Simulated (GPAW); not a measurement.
# Dielectric function and optical constants of GaN

Wanted: where GaN starts to absorb, how strongly, and its refractive index.

Method: DFT, PBE, plane-wave PAW (GPAW data sets), scalar-relativistic, RPA, optical limit, in GPAW 26.7.0.

## Step 1: The structure

It takes space group F-43m (No. 216, cubic). The conventional cell has a = 4.507 Å, b = 4.507 Å, c = 4.507 Å, α = 90.00°, β = 90.00°, γ = 90.00°. Nearest to Ga lie 4 N at 1.95 Å. Nearest to N lie 4 Ga at 1.95 Å. Farther neighbours and most contacts between anions are not listed.

## Step 2: Ground state

First the ground state: is it a metal or has it a gap?

This step: DFT, PBE, plane-wave PAW (GPAW data sets), scalar-relativistic, ground state (GPAW 26.7.0).

Contents of gs.py:

```python
from ase import Atoms
from ase.dft.bandgap import bandgap
from gpaw import GPAW, PW, FermiDirac

atoms = Atoms(['Ga', 'N'],
              cell=[[0.000000000000, 2.253500607500, 2.253500607500],
                    [2.253500607500, 0.000000000000, 2.253500607500],
                    [2.253500607500, 2.253500607500, 0.000000000000]],
              scaled_positions=[[0.000000000000, 0.000000000000, 0.000000000000],
                                [0.250000000000, 0.250000000000, 0.250000000000]],
              pbc=[True, True, True])
atoms.calc = GPAW(mode=PW(500), xc='PBE', kpts={'size': (10, 10, 10), 'gamma': True},
                  occupations=FermiDirac(0.05), maxiter=150, txt='gs.txt')
print('energy (eV)', atoms.get_potential_energy())
print('Fermi level (eV)', atoms.calc.get_fermi_level())
print('valence electrons', atoms.calc.get_number_of_electrons())
print('gap (eV)', bandgap(atoms.calc, output=None)[0])
print('direct gap (eV)', bandgap(atoms.calc, direct=True, output=None)[0])
atoms.calc.write('gs.gpw')
```

Launch:

```bash
$ OMP_NUM_THREADS=1 python gs.py
```

Numbers of over 12 decimals in the logs are rounded to 6 here.

What it wrote:

```text
__  _  _
 | _ |_)|_||  |
 |__||  | ||/\| - 26.7.0

Versions:
  Python: 3.12.14
  ASE:    3.29.0
  Numpy:  2.5.5
  Scipy:  1.18.1
  Libxc:  7.0.0

Input parameters:
  mode=PW(ecut=500.0),
  kpts=MonkhorstPack(size=(10, 10, 10), gamma=True),
  maxiter=150,
  occupations=Occupations(name='fermi-dirac', width=0.05, fixmagmom=False),
  xc=XC(name='PBE')

Diagonalizing LCAO Hamiltonian
Converting LCAO to pw mode

           N
       Ga

Atoms  # Å, Bohr magnetons
|   | symbol |        x |        y |        z |    initial magnetic moments |
| 0 |     Ga | 0.000000 | 0.000000 | 0.000000 | ( 0.0000,  0.0000,  0.0000) |
| 1 |      N | 1.126750 | 1.126750 | 1.126750 | ( 0.0000,  0.0000,  0.0000) |

Unit cell  # Å
| periodic |        x |        y |        z |  lengths |    angles |
|      yes | 0.000000 | 2.253501 | 2.253501 | 3.186931 | 60.000000 |
|      yes | 2.253501 | 0.000000 | 2.253501 | 3.186931 | 60.000000 |
|      yes | 2.253501 | 2.253501 | 0.000000 | 3.186931 | 60.000000 |

Number of symmetries: 24
Symmetry operations  # r_c * U_cc + t_c -> r_c
|    | kind |            matrix            |
|  0 |  E   |  1, 0, 0,  0, 1, 0,  0, 0, 1 |
|  1 |  σ   |  1, 0, 0,  0, 0, 1,  0, 1, 0 |
|  2 |  σ   |  1, 0,-1,  0, 1,-1,  0, 0,-1 |
|  3 |  C3  |  1, 0,-1,  0, 0,-1,  0, 1,-1 |
|  4 |  C3  |  1,-1, 0,  0,-1, 1,  0,-1, 0 |
|  5 |  σ   |  1,-1, 0,  0,-1, 0,  0,-1, 1 |
|  6 |  σ   |  0, 1, 0,  1, 0, 0,  0, 0, 1 |
|  7 |  C3  |  0, 1, 0,  0, 0, 1,  1, 0, 0 |
|  8 |  C2  |  0, 1,-1,  1, 0,-1,  0, 0,-1 |
|  9 |  S4  |  0, 1,-1,  0, 0,-1,  1, 0,-1 |
| 10 |  C3  |  0, 0, 1,  1, 0, 0,  0, 1, 0 |
| 11 |  σ   |  0, 0, 1,  0, 1, 0,  1, 0, 0 |
| 12 |  S4  |  0, 0,-1,  1, 0,-1,  0, 1,-1 |
| 13 |  C3  |  0, 0,-1,  0, 1,-1,  1, 0,-1 |
| 14 |  S4  |  0,-1, 1,  1,-1, 0,  0,-1, 0 |
| 15 |  C2  |  0,-1, 1,  0,-1, 0,  1,-1, 0 |
| 16 |  C3  |  0,-1, 0,  1,-1, 0,  0,-1, 1 |
| 17 |  S4  |  0,-1, 0,  0,-1, 1,  1,-1, 0 |
| 18 |  S4  | -1, 1, 0, -1, 0, 1, -1, 0, 0 |
| 19 |  C3  | -1, 1, 0, -1, 0, 0, -1, 0, 1 |
| 20 |  C3  | -1, 0, 1, -1, 1, 0, -1, 0, 0 |
| 21 |  S4  | -1, 0, 1, -1, 0, 0, -1, 1, 0 |
| 22 |  σ   | -1, 0, 0, -1, 1, 0, -1, 0, 1 |
| 23 |  C2  | -1, 0, 0, -1, 0, 1, -1, 1, 0 |

BZ-sampling:
  Number of BZ points: 1000
  Number of IBZ points: 47

  Monkhorst-Pack size: [10, 10, 10]
  Monkhorst-Pack shift: [0.05, 0.05, 0.05]

K-points  # in reciprocal-cell coordinates
|     |                                coordinates |     weight |
|   0 | (  0.00000000,   0.00000000,   0.00000000) | 0.00100000 |
|   1 | (  0.10000000,   0.10000000,   0.00000000) | 0.00600000 |
|   2 | (  0.10000000,   0.10000000,   0.10000000) | 0.00800000 |
|   3 | (  0.20000000,   0.10000000,   0.10000000) | 0.01200000 |
|   4 | (  0.20000000,   0.20000000,   0.00000000) | 0.00600000 |
|   5 | (  0.20000000,   0.20000000,   0.10000000) | 0.02400000 |
|   6 | (  0.20000000,   0.20000000,   0.20000000) | 0.00800000 |
|   7 | (  0.30000000,   0.20000000,   0.10000000) | 0.02400000 |
|   8 | (  0.30000000,   0.20000000,   0.20000000) | 0.02400000 |
|   9 | (  0.30000000,   0.30000000,   0.00000000) | 0.00600000 |
| ... |                                            |            |
|  46 | (  0.50000000,   0.50000000,   0.50000000) | 0.00400000 |

Plane wave coefficients: 592
Cutoff: 500.0 eV

Spin-components: 1 (collinear spins)
Bands:           8
Projectors:      10
Spin-degeneracy: 2
Datatype:        complex128

Parallelization:
  kpt:    1
  domain: 1
  band:   1

Density:
  Valence electrons: 8.0
  Components: 1
  Grid points: [18 18 18]
  Charge: 0.0  # |e|

Potential:
  Grid points: [18 18 18]

species:
  Ga:
    name:    Gallium
    id:
    Z:       31.0
    valence: 3
    core:    28
    charge:  0.0  # [|e|]
    compensation charges:
      type: gauss
      rc: 0.37  # [Å]
      lmax: 2
    cutoffs:
      filter: 2.06  # [Å]
      core: 4.17  # [Å]
    projectors
    | kind |    occ | energy [eV] | rcut [Å] |
    |   4s |  2.000 |      -8.945 |    1.164 |
    |   4p |  1.000 |      -2.580 |    1.164 |
    |    s |        |      18.266 |    1.164 |
    |    p |        |      24.631 |    1.164 |
    |    d |        |       0.000 |    1.164 |

    Using partial waves for Ga as LCAO basis

  N:
    name:    Nitrogen
    id:
    Z:       7.0
    valence: 5
    core:    2
    charge:  0.0  # [|e|]
    compensation charges:
      type: gauss
      rc: 0.18  # [Å]
      lmax: 2
    cutoffs:
      filter: 1.11  # [Å]
      core: 0.96  # [Å]
    projectors
    | kind |    occ | energy [eV] | rcut [Å] |
    |   2s |  2.000 |     -18.583 |    0.603 |
    |   2p |  3.000 |      -7.089 |    0.529 |
    |    s |        |       8.629 |    0.603 |
    |    p |        |      20.123 |    0.529 |
    |    d |        |       0.000 |    0.577 |

    Using partial waves for N as LCAO basis

Reference energy: -54366.393033  # eV

eigensolver:
  PPCG
  Converge bands: occupied
  niter=2

density mixing:
  MSR1-Mixer
  Pratt-step length: 0.05
  Maximum mixing coefficient: 0.75
  Old densities: 10
  SVD Regularization: 0.005
  Good broyden scale: 1.0
  Trust region scale: 1.0
  Backstep threshold: 4.0
  History deletion threshold: 6.0
  Fourier metric: weight=20.0, sigma=0.015

occupation numbers:
  Fermi-Dirac:
    width: 0.0500  # eV

poisson solver:
  ecut: 4000.0  # eV

xc functional:
  name: PBE with 2 nearest neighbor stencil

convergence criteria:
- Maximum [total energy] change in last 3 cyles: 0.0005 eV / valence electron
- Maximum integral of absolute [dens]ity change: 0.0001 electrons / valence electron
- Maximum integral of absolute [eigenst]ate change: 4e-08 eV^2 / valence electron
maximum number of iterations: 150

SCF iterations
|iter     |      energy | eigst |  dens |
|iter:   1||  -13.121941 | -0.35 |       |
|iter:   2||  -12.687443 | -1.86 | -0.58 |
|iter:   3||  -11.493988 | -0.51 | -0.63 |
|iter:   4||  -11.491221 | -2.93 | -1.30 |
|iter:   5||  -11.491173c| -3.47 | -1.58 |
|iter:   6||  -11.491192c| -5.30 | -2.84 |
|iter:   7||  -11.491207c| -6.08 | -3.17 |
|iter:   8||  -11.491207c| -7.87c| -4.30c|

Converged in 8 steps
SCF loop duration: 5.302 s (0.663 s/step)
Energy contributions relative to reference atoms: (reference = -54366.393033)

Energy contributions:
  Kinetic:          30.917147
  Coulomb:         -26.325760
  Zero:              0.000271
  External:          0.000000
  Xc:              -16.082864
  Entropy:          -0.000000
  Spinorbit:         0.000000
  ----------------------------
  Free energy:     -11.491207
  Extrapolated:    -11.491207

dipole moment: (-12.585885, -12.585885, -12.585885)  # |e|*Ang

Fermi level: 7.341
Eigenvalues  # (at kpt = [0.000, 0.000, 0.000])
| band index |      eig [eV] | occ [0-2] |
|          0 |        -9.534 |     2.000 |
|          1 |         6.454 |     2.000 |
|          2 |         6.454 |     2.000 |
|          3 |         6.454 |     2.000 |
|          4 |         8.163 |     0.000 |
|          5 |        16.806 |     0.000 |
|          6 |        16.806 |     0.000 |
|          7 |        16.806 |     0.000 |

Gap: 1.709 eV
Transition (v -> c):
  (s=0, k=0, n=3, [0.00, 0.00, 0.00]) -> (s=0, k=0, n=4, [0.00, 0.00, 0.00])
No difference between direct/indirect transitions

--- standard output ---
energy (eV) -11.491207
Fermi level (eV) 7.340592
valence electrons 8.0
gap (eV) 1.709003
direct gap (eV) 1.709003
```

Elapsed: 6.9 s, on 1 thread of Arm Neoverse V1, shared host; peak memory 0.13 GiB.

Numbers from this step:

```
energy                 : -11.49 eV
Fermi energy           : 7.341 eV
gap on the k-mesh      : 1.709 eV
direct gap on the mesh : 1.709 eV
electrons              : 8
```

There is a gap, 1.71 eV on this mesh (points off the mesh can give less), so no carriers' term is needed.

## Step 3: Bands for the response

At the fixed density, many empty bands are solved on the mesh of the response, since the spectrum sums over them.

This step: DFT, PBE, plane-wave PAW (GPAW data sets), scalar-relativistic, bands at fixed density (GPAW 26.7.0).

Contents of nscf.py:

```python
from ase.dft.bandgap import bandgap
from gpaw import GPAW, FermiDirac

calc = GPAW('gs.gpw').fixed_density(kpts={'size': (18, 18, 18), 'gamma': True}, nbands=32, convergence={'bands': 26},
                                    occupations=FermiDirac(0.001), txt='nscf.txt')
print('gap (eV)', bandgap(calc, output=None)[0])
print('direct gap (eV)', bandgap(calc, direct=True, output=None)[0])
print('top band over the Fermi level (eV)', min(calc.get_eigenvalues(kpt=k)[25] for k in range(len(calc.get_ibz_k_points()))) - calc.get_fermi_level())
calc.write('full.gpw', mode='all')
```

Launch:

```bash
$ OMP_NUM_THREADS=1 python nscf.py
```

What it wrote:

```text
Diagonalizing LCAO Hamiltonian
Converting LCAO to pw mode
convergence criteria:
- Maximum integral of absolute [eigenst]ate change: 4e-08 eV^2 / valence electron
maximum number of iterations: 150

SCF iterations
|iter     |      energy | eigst |  dens |
|iter:   1||             | +3.48 |       |
|iter:   2||             | +1.74 |       |
|iter:   3||             | -0.51 |       |
|iter:   4||             | -2.00 |       |
|iter:   5||             | -3.67 |       |
|iter:   6||             | -4.94 |       |
|iter:   7||             | -6.50 |       |
|iter:   8||             | -7.36 |       |
|iter:   9||             | -7.96c|       |
SCF steps: 9
  __  _  _
 | _ |_)|_||  |
 |__||  | ||/\| - 26.7.0

Versions:
  Python: 3.12.14
  ASE:    3.29.0
  Numpy:  2.5.5
  Scipy:  1.18.1
  Libxc:  7.0.0

Input parameters:
  mode=PW(ecut=500.0),
  convergence={'bands': 26},
  gpts=array([18, 18, 18]),
  kpts=MonkhorstPack(size=(18, 18, 18), gamma=True),
  maxiter=150,
  nbands=32,
  occupations=Occupations(name='fermi-dirac', width=0.001, fixmagmom=False),
  parallel={},
  xc=XC(name='PBE')

--- standard output ---
gap (eV) 1.709003
direct gap (eV) 1.709003
top band over the Fermi level (eV) 41.461855
```

The job ended after 79 s (1 thread; peak memory 0.21 GiB).

(Part 1 of 2 ends here.)

[Machine, clock and banner lines and Python warnings are left out of the logs.]

[Logs are printed without paths, hosts, clocks, repeated set-up lines and the standing remarks that a program may print on its own settings, such as how far it seeks lower states.]

[Hosts, paths, dates, database ids (printed as entryN), source tags and the programs' standing remarks are cut or masked in the printed files.]
